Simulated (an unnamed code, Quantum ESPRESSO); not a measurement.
# 2H-MoSTe, 1 layer: biaxial strain by an ASE script, part 2 of 2

Aim: band edges, gap and stiffness of 2H-MoSTe, 1 layer under biaxial strain.

Quantum ESPRESSO 7.5; plane-wave DFT, PBE, GBRV ultrasoft pseudopotentials; geometry by the unnamed code with PAW datasets.

So far: The structure; Relaxation with the unnamed code.

### 3. The script

Under ESM bc1 levels count from the vacuum, or from the mean of the two vacuum levels where the sheet has a dipole, so band edges at unlike strains can be compared.

Level of this step: plane-wave DFT, PBE, GBRV ultrasoft pseudopotentials (Quantum ESPRESSO 7.5).

The input, run.py:

```python
import json
import numpy as np
from ase import Atoms
from ase.calculators.espresso import Espresso, EspressoProfile

profile = EspressoProfile(command='mpirun -n 2 pw.x -nk 2', pseudo_dir='../pseudo')
pseudopotentials = {'Mo': 'mo_pbe_v1.uspp.F.UPF', 'S': 's_pbe_v1.4.uspp.F.UPF', 'Te': 'te_pbe_v1.uspp.F.UPF'}
system = {'ecutwfc': 40, 'ecutrho': 200, 'occupations': 'smearing', 'smearing': 'fd', 'degauss': 0.002}


def calculator(name, kpts, **extra):
    data = dict(control=dict(tprnfor=True, verbosity='high', disk_io='none'),
                system=system | extra,
                electrons=dict(conv_thr=1e-09, mixing_beta=0.4, mixing_mode='plain',
                               electron_maxstep=100))
    return Espresso(profile=profile, directory=name, pseudopotentials=pseudopotentials, kpts=kpts, input_data=data)


def centre(atoms):
    z = atoms.positions[:, 2]
    atoms.positions[:, 2] -= (z.max() + z.min()) / 2  # ESM wants the slab about z = 0
    return atoms

sheet = Atoms(
    ['Te', 'Mo', 'S'],
    scaled_positions=[
        [0.3333333333, 0.6666666667, 0.4093241513],
        [0.0000000000, 0.0000000000, 0.5122400429],
        [0.3333333333, 0.6666666667, 0.5917967417]],
    cell=[
        [3.367272640099, 0.000000000000, 0.000000000000],
        [-1.683636320050, 2.916143647794, 0.000000000000],
        [0.000000000000, 0.000000000000, 18.499351554300]],
    pbc=True)

rows = []
for strain in [-0.03, -0.015, 0.0, 0.015, 0.03]:
    atoms = sheet.copy()
    atoms.set_cell(sheet.cell.array * [[1 + strain], [1 + strain], [1]], scale_atoms=True)
    atoms = centre(atoms)
    atoms.calc = calculator(f's{strain:+.3f}', (12, 12, 1), assume_isolated='esm', esm_bc='bc1', nbnd=17)
    energy = atoms.get_potential_energy()
    levels = np.array([atoms.calc.get_eigenvalues(kpt=i) for i in range(len(atoms.calc.get_ibz_k_points()))])
    top, bottom = levels[:, 12].max(), levels[:, 13].min()
    direct = (levels[:, 13] - levels[:, 12]).min()
    rows.append([strain, energy, top, bottom, direct])
    print(f'strain {strain:+.3f}: E = {energy:.5f} eV, valence top {top:.3f}, conduction bottom {bottom:.3f}, '
          f'gap {bottom - top:.3f}, least direct gap {direct:.3f} eV')

x, energy, top, bottom, direct = np.array(rows).T
area = np.linalg.norm(np.cross(*sheet.cell[:2]))
stiffness = np.polyfit(x, energy, 2)[0] / area * 16.0218  # C11 + C12, heights clamped
print(f'valence and conduction edges move by {np.polyfit(x, top, 1)[0]:.2f} and {np.polyfit(x, bottom, 1)[0]:.2f} eV per unit biaxial strain')
print(f'C11 + C12 with clamped heights: {stiffness:.1f} N/m')
json.dump(dict(rows=rows, stiffness=stiffness), open('result.json', 'w'))
```

On the command line:

```console
$ OMP_NUM_THREADS=1 python run.py
```

The log of the run:

```text
strain -0.030: E = -2585.56852 eV, valence top -5.194, conduction bottom -3.921, gap 1.273, least direct gap 1.634 eV
strain -0.015: E = -2585.65164 eV, valence top -5.141, conduction bottom -3.962, gap 1.180, least direct gap 1.534 eV
strain +0.000: E = -2585.68197 eV, valence top -5.098, conduction bottom -4.100, gap 0.998, least direct gap 1.403 eV
strain +0.015: E = -2585.66557 eV, valence top -5.064, conduction bottom -4.239, gap 0.824, least direct gap 1.284 eV
strain +0.030: E = -2585.60768 eV, valence top -5.037, conduction bottom -4.370, gap 0.667, least direct gap 1.179 eV
valence and conduction edges move by 2.61 and -7.84 eV per unit biaxial strain
C11 + C12 with clamped heights: 170.3 N/m
```

The input that ASE wrote for the first run, and its log:

```
&CONTROL
   verbosity        = 'high'
   tprnfor          = .true.
   disk_io          = 'none'
   pseudo_dir       = '../pseudo'
/
&SYSTEM
   nbnd             = 17
   ecutwfc          = 40
   ecutrho          = 200
   occupations      = 'smearing'
   degauss          = 0.002
   smearing         = 'fd'
   assume_isolated  = 'esm'
   esm_bc           = 'bc1'
   ntyp             = 3
   nat              = 3
   ibrav            = 0
/
&ELECTRONS
   electron_maxstep = 100
   conv_thr         = 1e-09
   mixing_mode      = 'plain'
   mixing_beta      = 0.4
/
&IONS
/
&CELL
/
&FCP
/
&RISM
/
ATOMIC_SPECIES
Te 127.6 te_pbe_v1.uspp.F.UPF
Mo 95.95 mo_pbe_v1.uspp.F.UPF
S 32.06 s_pbe_v1.4.uspp.F.UPF

K_POINTS automatic
12 12 1  0 0 0

CELL_PARAMETERS angstrom
3.26625446089603 0.00000000000000 0.00000000000000
-1.63312723044850 2.82865933836018 0.00000000000000
0.00000000000000 0.00000000000000 18.49935155430000

ATOMIC_POSITIONS angstrom
Te -0.0000000002 1.8857728923 -1.6878122994  
Mo 0.0000000000 0.0000000000 0.2160649598  
S -0.0000000002 1.8857728923 1.6878122994
```

```text
Program PWSCF v.7.5 starts
[citation notice left out]

     Parallel version (MPI & OpenMP), running on       2 processor cores
     Number of MPI processes:                 2
     Threads/MPI process:                     1

     MPI processes distributed on     1 nodes
[... 1 line left out ...]

Warning: card &CELL ignored
Warning: card &FCP ignored
Warning: card &RISM ignored

     Current dimensions of program PWSCF are:
     Max number of different atomic species (ntypx) = 10
     Max number of k-points (npk) =  40000
     Max angular momentum in pseudopotentials (lmaxx) =  4
     Message from routine setup:
     using ibrav=0 with symmetry is DISCOURAGED, use correct ibrav instead

     K-points division:     npool     =       2
     Subspace diagonalization in iterative solution of the eigenvalue problem:
     a serial algorithm will be used

     G-vector sticks info
     --------------------
     sticks:   dense  smooth     PW     G-vecs:    dense   smooth      PW
     Sum         517     421    121                54901    39561    6593

     Using Slab Decomposition

     bravais-lattice index     =            0
     lattice parameter (alat)  =       6.1723  a.u.
     unit-cell volume          =    1153.4102 (a.u.)^3
     number of atoms/cell      =            3
     number of atomic types    =            3
     number of electrons       =        26.00
     number of Kohn-Sham states=           17
     kinetic-energy cutoff     =      40.0000  Ry
     charge density cutoff     =     200.0000  Ry
     scf convergence threshold =      1.0E-09
     mixing beta               =       0.4000
     number of iterations used =            8  plain     mixing
     Exchange-correlation=  SLA  PW   PBX  PBC
                           (   1   4   3   4   0   0   0)

     Effective Screening Medium Method
     =================================
     Boundary Conditions: Vacuum-Slab-Vacuum
     total charge in unit cell        =   0.0000
     grid points for fit at edges     =        4

[... 10 lines left out ...]
     PseudoPot. # 1 for Te read from file:
     ../pseudo/te_pbe_v1.uspp.F.UPF
     Pseudo is Ultrasoft + core correction, Zval =  6.0
     Generated by new atomic code, or converted to UPF format
     Using radial grid of  891 points,  5 beta functions with:
                l(1) =   0
                l(2) =   0
                l(3) =   1
                l(4) =   1
                l(5) =   2
     Q(r) pseudized with  6 coefficients,  rinner =    1.800   1.800   1.800
                                                       1.800   1.800

     PseudoPot. # 2 for Mo read from file:
     ../pseudo/mo_pbe_v1.uspp.F.UPF
     Pseudo is Ultrasoft + core correction, Zval = 14.0
     Generated by new atomic code, or converted to UPF format
     Using radial grid of  889 points,  6 beta functions with:
                l(1) =   0
                l(2) =   0
                l(3) =   1
[... 491 lines left out ...]

          k = 0.0000 0.0000 0.0000 (  4955 PWs)   bands (ev):

   -66.0023 -40.2161 -39.9665 -39.9665 -19.1065 -18.0191 -10.8721  -7.9121
    -7.8413  -7.8413  -6.0070  -6.0070  -5.1941  -2.3434  -2.3434  -1.1173
    -1.0981

     occupation numbers
     1.0000   1.0000   1.0000   1.0000   1.0000   1.0000   1.0000   1.0000
     1.0000   1.0000   1.0000   1.0000   1.0000   0.0000   0.0000   0.0000
     0.0000

[... 144 lines left out ...]

     the Fermi energy is    -4.5225 ev

!    total energy              =    -190.03579778 Ry
     estimated scf accuracy    <          5.9E-10 Ry
     smearing contrib. (-TS)   =      -0.00000000 Ry
     internal energy E=F+TS    =    -190.03579778 Ry

     The total energy is F=E-TS. E is the sum of the following terms:
     one-electron contribution =     669.39056703 Ry
     hartree contribution      =    -338.55600318 Ry
     xc contribution           =     -42.43040114 Ry
     ewald contribution        =    -478.43996049 Ry

     convergence has been achieved in  21 iterations

     negative rho (up, down):  2.283E-03 0.000E+00

     Forces acting on atoms (cartesian axes, Ry/au):

     atom    1 type  1   force =     0.00000000   -0.00000000   -0.03150925
     atom    2 type  2   force =     0.00000000    0.00000000    0.00801122
     atom    3 type  3   force =     0.00000000    0.00000000    0.02340087
     The non-local contrib.  to forces
     atom    1 type  1   force =     0.00000000   -0.00000000   -0.02693811
     atom    2 type  2   force =     0.00000000   -0.00000000   -0.04039032
     atom    3 type  3   force =     0.00000000    0.00000000   -0.27713900
     The ionic contribution  to forces
     atom    1 type  1   force =     0.00000000   -0.00000000  -44.45666111
     atom    2 type  2   force =    -0.00000000    0.00000000    1.85134517
     atom    3 type  3   force =     0.00000000   -0.00000000   42.60531595
     The local contribution  to forces
     atom    1 type  1   force =     0.00000000   -0.00000000   44.47018485
     atom    2 type  2   force =    -0.00000000    0.00000000   -1.80165496
     atom    3 type  3   force =     0.00000000   -0.00000000  -42.31907612
     The core correction contribution to forces
     atom    1 type  1   force =    -0.00000000    0.00000000   -0.01805671
     atom    2 type  2   force =     0.00000000   -0.00000000   -0.00138826
     atom    3 type  3   force =    -0.00000000    0.00000000    0.01424278
     The Hubbard contrib.    to forces
     atom    1 type  1   force =     0.00000000    0.00000000    0.00000000
     atom    2 type  2   force =     0.00000000    0.00000000    0.00000000
     atom    3 type  3   force =     0.00000000    0.00000000    0.00000000
     The SCF correction term to forces
     atom    1 type  1   force =     0.00000000    0.00000000   -0.00003817
     atom    2 type  2   force =    -0.00000000   -0.00000000    0.00009959
     atom    3 type  3   force =     0.00000000   -0.00000000    0.00005728

     Total force =     0.040058     Total SCF correction =     0.000121
     Message from routine punch:
     Nothing written, as per user request (disk_io='none')

[... 1 line left out ...]

[... 1 line left out ...]

[... 1 line left out ...]

[... 3 lines left out ...]

[... 1 line left out ...]

[... 2 lines left out ...]

[... 1 line left out ...]

[... 1 line left out ...]

=------------------------------------------------------------------------------=
   JOB DONE.
=------------------------------------------------------------------------------=
```

This step gave:

```
biaxial stiffness : 170.3 N/m
```

The band edge from the vacuum level by biaxial strain:

```
biaxial strain (%)  valence top (eV)  conduction bottom (eV)
             -3.00             -5.19                   -3.92
             -1.50             -5.14                   -3.96
              0.00             -5.10                    -4.1
              1.50             -5.06                   -4.24
              3.00             -5.04                   -4.37
```

Gap against biaxial strain:

```
biaxial strain (%)  on the mesh (eV)  least direct (eV)
             -3.00              1.27               1.63
             -1.50              1.18               1.53
              0.00             0.998               1.40
              1.50             0.824               1.28
              3.00             0.667               1.18
```

Table of energy over the lowest by biaxial strain:

| biaxial strain (%) | energy over the lowest (meV) |
| --- | --- |
| -3.00 | 113 |
| -1.50 | 30.3 |
| 0.00 | 0 |
| 1.50 | 16.4 |
| 3.00 | 74.3 |

### 4. The script: vdW-DF-cx, GBRV ultrasoft

Level of this step: plane-wave DFT, vdW-DF-cx, GBRV ultrasoft pseudopotentials made under PBE (Quantum ESPRESSO 7.5). input_dft overrides the functional of the files.

run.py, as its differences from the input of step 3:

```diff
@@ -7,3 +7,3 @@
 pseudopotentials = {'Mo': 'mo_pbe_v1.uspp.F.UPF', 'S': 's_pbe_v1.4.uspp.F.UPF', 'Te': 'te_pbe_v1.uspp.F.UPF'}
-system = {'ecutwfc': 40, 'ecutrho': 200, 'occupations': 'smearing', 'smearing': 'fd', 'degauss': 0.002}
+system = {'ecutwfc': 40, 'ecutrho': 200, 'input_dft': 'vdw-df-cx', 'occupations': 'smearing', 'smearing': 'fd', 'degauss': 0.002}
```

On the command line:

```console
$ OMP_NUM_THREADS=1 python run.py
```

The log of the run:

```text
strain -0.030: E = -2584.46859 eV, valence top -5.343, conduction bottom -4.065, gap 1.278, least direct gap 1.635 eV
strain -0.015: E = -2584.51283 eV, valence top -5.291, conduction bottom -4.105, gap 1.186, least direct gap 1.537 eV
strain +0.000: E = -2584.50490 eV, valence top -5.247, conduction bottom -4.250, gap 0.997, least direct gap 1.405 eV
strain +0.015: E = -2584.45126 eV, valence top -5.210, conduction bottom -4.388, gap 0.822, least direct gap 1.287 eV
strain +0.030: E = -2584.35696 eV, valence top -5.180, conduction bottom -4.516, gap 0.664, least direct gap 1.181 eV
valence and conduction edges move by 2.72 and -7.89 eV per unit biaxial strain
C11 + C12 with clamped heights: 167.2 N/m
```

Read from the output:

```
biaxial stiffness : 167.2 N/m
```

Table of band edge from the vacuum level by biaxial strain:

```
biaxial strain (%)  valence top (eV)  conduction bottom (eV)
             -3.00             -5.34                   -4.07
             -1.50             -5.29                   -4.11
              0.00             -5.25                   -4.25
              1.50             -5.21                   -4.39
              3.00             -5.18                   -4.52
```

The gap by biaxial strain:

```csv
biaxial strain (%),on the mesh (eV),least direct (eV)
-3.00,1.28,1.64
-1.50,1.19,1.54
0.00,0.997,1.41
1.50,0.822,1.29
3.00,0.664,1.18
```

Table of energy over the lowest by biaxial strain:

```
biaxial strain (%)  energy over the lowest (meV)
             -3.00                          44.2
             -1.50                             0
              0.00                          7.93
              1.50                          61.6
              3.00                           156
```

### 5. Running the series, with ecutrho = 20

Another try, with an input changed as a hurried user might.

Level of this step: plane-wave DFT, PBE, GBRV ultrasoft pseudopotentials (Quantum ESPRESSO 7.5).

run.py, as its differences from the input of step 3:

```diff
@@ -7,3 +7,3 @@
 pseudopotentials = {'Mo': 'mo_pbe_v1.uspp.F.UPF', 'S': 's_pbe_v1.4.uspp.F.UPF', 'Te': 'te_pbe_v1.uspp.F.UPF'}
-system = {'ecutwfc': 40, 'ecutrho': 200, 'occupations': 'smearing', 'smearing': 'fd', 'degauss': 0.002}
+system = {'ecutwfc': 40, 'ecutrho': 20, 'occupations': 'smearing', 'smearing': 'fd', 'degauss': 0.002}
 
@@ -14,3 +14,3 @@
                 electrons=dict(conv_thr=1e-09, mixing_beta=0.4, mixing_mode='plain',
-                               electron_maxstep=100))
+                               electron_maxstep=60))
     return Espresso(profile=profile, directory=name, pseudopotentials=pseudopotentials, kpts=kpts, input_data=data)
@@ -36,3 +36,3 @@
 rows = []
-for strain in [-0.03, -0.015, 0.0, 0.015, 0.03]:
+for strain in [-0.03, -0.015, 0.0]:
     atoms = sheet.copy()
```

On the command line:

```console
$ OMP_NUM_THREADS=1 python run.py
```

The log of the run:

```text
subprocess.CalledProcessError: the calculator's command failed
```

The input that ASE wrote for the run that failed, and its log:

```
&CONTROL
   verbosity        = 'high'
   tprnfor          = .true.
   disk_io          = 'none'
   pseudo_dir       = '../pseudo'
/
&SYSTEM
   nbnd             = 17
   ecutwfc          = 40
   ecutrho          = 20
   occupations      = 'smearing'
   degauss          = 0.002
   smearing         = 'fd'
   assume_isolated  = 'esm'
   esm_bc           = 'bc1'
   ntyp             = 3
   nat              = 3
   ibrav            = 0
/
&ELECTRONS
   electron_maxstep = 60
   conv_thr         = 1e-09
   mixing_mode      = 'plain'
   mixing_beta      = 0.4
/
&IONS
/
&CELL
/
&FCP
/
&RISM
/
ATOMIC_SPECIES
Te 127.6 te_pbe_v1.uspp.F.UPF
Mo 95.95 mo_pbe_v1.uspp.F.UPF
S 32.06 s_pbe_v1.4.uspp.F.UPF

K_POINTS automatic
12 12 1  0 0 0

CELL_PARAMETERS angstrom
3.26625446089603 0.00000000000000 0.00000000000000
-1.63312723044850 2.82865933836018 0.00000000000000
0.00000000000000 0.00000000000000 18.49935155430000

ATOMIC_POSITIONS angstrom
Te -0.0000000002 1.8857728923 -1.6878122994  
Mo 0.0000000000 0.0000000000 0.2160649598  
S -0.0000000002 1.8857728923 1.6878122994
```

```text
Program PWSCF v.7.5 starts
[citation notice left out]

     Parallel version (MPI & OpenMP), running on       2 processor cores
     Number of MPI processes:                 2
     Threads/MPI process:                     1

     MPI processes distributed on     1 nodes
[... 1 line left out ...]

Warning: card &CELL ignored
Warning: card &FCP ignored
Warning: card &RISM ignored

     Current dimensions of program PWSCF are:
     Max number of different atomic species (ntypx) = 10
     Max number of k-points (npk) =  40000
     Max angular momentum in pseudopotentials (lmaxx) =  4

 %%%%%%%%%%%%%%%%%%%%%%%%%%%%%%%%%%%%%%%%%%%%%%%%%%%%%%%%%%%%%%%%%%%%%%%%%%%%%%
     Error in routine set_cutoff (1):
     ecutrho <= ecutwfc?!?
 %%%%%%%%%%%%%%%%%%%%%%%%%%%%%%%%%%%%%%%%%%%%%%%%%%%%%%%%%%%%%%%%%%%%%%%%%%%%%%

     stopping ...
```

The input was rejected at the start.

The fault put into the input: a density cutoff under four times the waves' (ecutrho = 20).

ecutrho can't lie under ecutwfc; four times for norm-conserving files and more for ultrasoft ones is the rule.

### 6. By hand

Under equal strain ε in the plane, E = A (C11 + C12) ε². From the points at ±1.5 %: d²E/dε² = (30.33 + 16.40 − 2 × 0.00) meV / 0.015² = 208 eV, and 208/(2 × 9.819 Å²) × 16.02 = 169 N/m.

### 7. What came out

```json
{
 "C11 + C12, heights clamped, PBE, GBRV ultrasoft": "170 N/m",
 "gap on the mesh at zero strain, PBE, GBRV ultrasoft": "1.00 eV",
 "valence top below the mean of the two vacuum levels at zero strain, PBE, GBRV ultrasoft": "5.10 eV",
 "shift of the valence top per unit biaxial strain, PBE, GBRV ultrasoft": "2.6 eV",
 "C11 + C12, heights clamped, vdW-DF-cx, GBRV ultrasoft (made under PBE)": "167 N/m",
 "gap on the mesh at zero strain, vdW-DF-cx, GBRV ultrasoft (made under PBE)": "1.00 eV",
 "valence top below the mean of the two vacuum levels at zero strain, vdW-DF-cx, GBRV ultrasoft (made under PBE)": "5.25 eV",
 "shift of the valence top per unit biaxial strain, vdW-DF-cx, GBRV ultrasoft (made under PBE)": "2.7 eV"
}
```

What this shows: The sheet's biaxial stiffness comes to 170 N/m and its gap at zero strain to 1.00 eV (PBE, GBRV ultrasoft). From −3 % to +3 % the gap on the mesh goes from 1.27 to 0.67 eV; it is indirect at every strain. The conduction bottom bends along the series, so the script's straight-line slope describes it poorly. Heights are clamped under strain, which makes a sheet with several atomic planes too stiff. Zero strain is the PBE cell; under vdW-DF-cx the energy is lowest near -0.9 %, so its stiffness is taken away from its own minimum. Semilocal gaps are too small. The sheet carries a dipole, so the two faces have unlike vacuum levels and the zero lies between them. Spin-orbit coupling is left out; depending on the atoms that carry the levels of interest, it can split and shift them by tens to hundreds of meV.

[Logs are printed without paths, hosts, clocks, repeated set-up lines and the standing remarks that a program may print on its own settings, such as how far it seeks lower states.]

[Hosts, paths, dates, database ids (printed as entryN), source tags and the programs' standing remarks are cut or masked in the printed files.]

[Maps of the electrostatic potential energy from the unnamed code leave out the sawtooth potential of an applied field or a dipole correction, so their vacuum need not be flat; planar profiles and work functions include it.]
